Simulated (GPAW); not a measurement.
# Work function of 1T-SiSe2 monolayer at several levels, part 2 of 2

Aim: the work function of both faces of 1T-SiSe2 monolayer, and its spread over functionals and bases. Where a layer proves gapped, the work function hangs on where the smearing puts the Fermi level, and the band edges take its place.

GPAW 26.7.0; GPAW, PAW setups; layer in a repeated cell with vacuum, relaxation of atoms and in-plane cell (the session's first sound run).

So far, upper work function (eV): step 3 (the slab's potential, PBE, GPAW) 5.39; step 6 (self-consistent run: xc = "vdW-DF2", GPAW, PAW setups, GPAW) 5.73; step 7 (self-consistent run: xc = "LDA") 5.68; step 8 (OptPBE vdW: xc = "optPBE-vdW", GPAW, PAW setups, GPAW) 5.59; step 9 (real-space grid: mode = "fd", PBE, GPAW) 5.39.

## 10. Atomic orbitals: mode = "lcao"

Atom-centred orbitals end a few angstrom from the surface, which tests how much the density's tail matters.

Input file run.py:

```python
import json
import numpy as np
from ase import Atoms
from gpaw import GPAW

slab = Atoms(
    ['Se', 'Si', 'Se'],
    positions=[
        [1.75537, 1.01346, 8.00000],
        [-0.00000, -0.00000, 9.43834],
        [-0.00000, 2.02693, 10.87669]],
    cell=[[3.51074, 0.0, 0.0], [-1.75537, 3.04039, 0.0], [0.0, 0.0, 18.8767]],
    pbc=[True, True, False])

slab.calc = GPAW(mode='lcao', basis='dzp', h=0.18, xc='PBE', kpts={'size': (9, 9, 1), 'gamma': True},
                 occupations={'name': 'fermi-dirac', 'width': 0.05}, nbands='120%',
                 convergence={'density': 1e-05}, maxiter=200,
                 poissonsolver={'dipolelayer': 'xy'},
                 symmetry={'tolerance': 1e-3}, txt='slab.txt')
result = {}
energy = slab.get_potential_energy()
fermi = slab.calc.get_fermi_level()
v = slab.calc.get_electrostatic_potential().mean((0, 1)) - fermi
n = slab.calc.get_pseudo_density().mean((0, 1))
L = slab.cell[2, 2]
z = np.arange(len(v)) * L / len(v)
low, high = slab.positions[:, 2].min(), slab.positions[:, 2].max()
below, above = np.interp([low - 5.8, high + 5.8], z, v)
slopes = [np.interp(x, z, np.gradient(v, z)) for x in (low - 5.8, high + 5.8)]
eps = np.array([[slab.calc.get_eigenvalues(k, s) for k in range(len(slab.calc.get_ibz_k_points()))]
                for s in range(slab.calc.get_number_of_spins())]) - fermi
top, bottom = eps[eps < 0].max(), eps[eps > 0].min()
dipole = slab.get_dipole_moment()[2]
print(f'energy {energy:.4f} eV, Fermi level {fermi:.4f} eV, dipole {dipole:.5f} e A')
print(f'potential 5.8 A off the faces, from the Fermi level: lower {below:.4f} eV, upper {above:.4f} eV')
print(f'slope of the potential there: lower {slopes[0]:.5f}, upper {slopes[1]:.5f} eV/A')
print(f'nearest levels on the mesh: {top:.4f} and {bottom:.4f} eV')
print('magnetic moment', round(slab.get_magnetic_moment(), 3))
result.update(energy=energy, fermi=fermi, dipole=dipole, below=below, above=above, slopes=slopes, edges=[top, bottom],
              z=z.tolist(), v=v.tolist(), n=n.tolist(), positions=slab.positions.tolist(),
              forces=slab.get_forces(apply_constraint=False).tolist(), moments=slab.get_magnetic_moments().tolist())
json.dump(result, open('result.json', 'w'))
```

Run with:

```sh
$ OMP_NUM_THREADS=1 OPENBLAS_NUM_THREADS=1 python run.py
```

The job ended after 13 s (1 thread of AMD EPYC 9R45 (Zen 5), shared host; peak memory 0.21 GiB).

This step gave:

| Quantity | Value |
| --- | --- |
| levels nearest the Fermi level on the mesh | -0.3271, 0.3201 eV from the Fermi level |
| upper work function | 5.138 eV |
| lower work function | 5.136 eV |
| upper ionisation energy | 5.465 eV |

Table of electrostatic potential energy of an electron (without an applied field's), less the Fermi level, planar mean by z:

```tsv
z (Å)	electrostatic potential energy of an electron (without an applied field's), less the Fermi level, planar mean (eV)
0.0	5.14
0.5	5.14
1.0	5.14
1.5	5.14
2.0	5.14
2.5	5.14
3.0	5.14
3.5	5.14
4.0	5.14
4.5	5.14
5.0	5.14
5.5	5.13
6.0	5.09
6.5	4.73
7.0	2.85
7.5	-4.95
8.0	-17.8
8.5	-7.77
9.0	-7.23
9.5	-11.8
10.0	-5.99
10.5	-10.4
11.0	-16.3
11.5	-2.05
12.0	3.61
12.5	4.89
13.0	5.11
13.5	5.14
14.0	5.14
14.5	5.14
15.0	5.14
15.5	5.14
16.0	5.14
16.5	5.14
17.0	5.14
17.5	5.14
18.0	5.14
18.5	5.14
```

The highest filled level lies 0.327 eV under the Fermi level, so the ionisation energy from the upper face is 5.138 + 0.327 = 5.465 eV, against 5.675 eV in the base run.

## 11. Cost and result by level

Times are for 1 thread of AMD EPYC 9R45 (Zen 5), shared host. Results by setting:

```tsv
no.	run	upper ionisation energy (eV)	time	memory (GiB)
1	pw	5.675	6.5 s	0.18
2	revPBE	5.586	6.4 s	0.18
3	RPBE	5.588	6.4 s	0.18
4	vdW DF2	6.034	11 s	0.33
5	LDA	5.922	6.5 s	0.18
6	optPBE vdW	5.903	10 s	0.33
7	fd	5.675	17 s	0.29
8	lcao	5.465	13 s	0.21
```

## 12. Side by side

Results and costs are gathered.

This step: comparison of work functions, dipole and cost (GPAW 26.7.0).

Ladder, by row:

```tsv
step	code	work function, upper (eV)	work function, lower (eV)	dipole (e Å)	wall time (s)	peak memory (GiB)	threads
pw	GPAW	5.388	5.386	9.52e-6	6.45	0.18	1
revPBE	GPAW	5.272	5.27	9.07e-6	6.42	0.18	1
RPBE	GPAW	5.267	5.265	8.91e-6	6.37	0.18	1
vdW-DF2	GPAW	5.728	5.726	8.65e-6	10.58	0.33	1
LDA	GPAW	5.68	5.678	1.15e-5	6.46	0.18	1
optPBE-vdW	GPAW	5.587	5.585	8.97e-6	10.1	0.33	1
fd	GPAW	5.388	5.386	-1.17e-4	16.77	0.29	1
lcao	GPAW	5.138	5.136	-1.17e-4	12.51	0.21	1
```

## 13. A changed run

One more run, with changed settings.

This step: GPAW, PAW setups; slab in vacuum (GPAW 26.7.0).

run.py, as its differences from that of step 10:

```diff
@@ -3,3 +3,4 @@
 from ase import Atoms
-from gpaw import GPAW
+from gpaw import GPAW, PW
+from gpaw.external import ConstantElectricField
 
@@ -12,8 +13,8 @@
     cell=[[3.51074, 0.0, 0.0], [-1.75537, 3.04039, 0.0], [0.0, 0.0, 18.8767]],
-    pbc=[True, True, False])
+    pbc=[True, True, True])
 
-slab.calc = GPAW(mode='lcao', basis='dzp', h=0.18, xc='PBE', kpts={'size': (9, 9, 1), 'gamma': True},
-                 occupations={'name': 'fermi-dirac', 'width': 0.05}, nbands='120%',
-                 convergence={'density': 1e-05}, maxiter=200,
-                 poissonsolver={'dipolelayer': 'xy'},
+slab.calc = GPAW(mode=PW(400), xc='PBE', kpts={'size': (9, 9, 1), 'gamma': True},
+                 occupations={'name': 'fermi-dirac', 'width': 0.05}, nbands='200%',
+                 convergence={'density': 1e-05}, maxiter=50,
+                 external=ConstantElectricField(0.1, [0, 0, 1]),
                  symmetry={'tolerance': 1e-3}, txt='slab.txt')
```

It took 19 s on 1 thread; peak memory 0.24 GiB.

The run finished. A setting was moved off its sound value on purpose, so it serves as a test and not as the result.

The fault put into the input: a field without a dipole layer in a repeating cell (field = 0.1, dipole = false and pbc_z = true).

The two runs compared:

```tsv
quantity	this run	sound run	difference
dipole along the normal (e·Å)	0.041169	9.515e-6	0.0412
```

The two runs differ clearly in the dipole along the normal: 0.0412 e·Å against 9.5e-6 e·Å.

## 14. Outcome

| Property | Result |
| --- | --- |
| work function, both faces (Fermi level placed in the gap by the smearing) | 5.39 eV |
| ionisation energy from the upper face (highest filled level on the mesh) | 5.68 eV |
| electron affinity from the upper face (lowest empty Kohn-Sham level on the mesh) | 5.11 eV |
| dipole along the normal | 9.5e-6 e Å, near the numerical noise |

What this shows: With plane waves and PBE the ionisation energy from the upper face is 5.68 eV and the Kohn-Sham electron affinity 5.11 eV. The levels nearest the Fermi level on the mesh lie 0.566 eV apart, so the slab is gapped there: the smearing puts the Fermi level inside the gap, and from either face the ionisation energy is the work function plus 0.29 eV. Both are Kohn-Sham levels on the mesh, and semilocal gaps are too small, so the affinity tends to come out too large and the ionisation energy too small. Work functions of a gapped slab move with the place of the Fermi level in the gap; over the runs without a planted fault the highest filled level on the mesh lies 5.47 (lcao) to 6.03 eV (vdW-DF2) under the upper vacuum level. The layer's cell and atoms come from the relaxation; spin-orbit coupling and temperature are left out.

[Logs are printed without paths, hosts, clocks, repeated set-up lines and the standing remarks that a program may print on its own settings, such as how far it seeks lower states.]

[Hosts, paths, dates, database ids (printed as entryN), source tags and the programs' standing remarks are cut or masked in the printed files.]
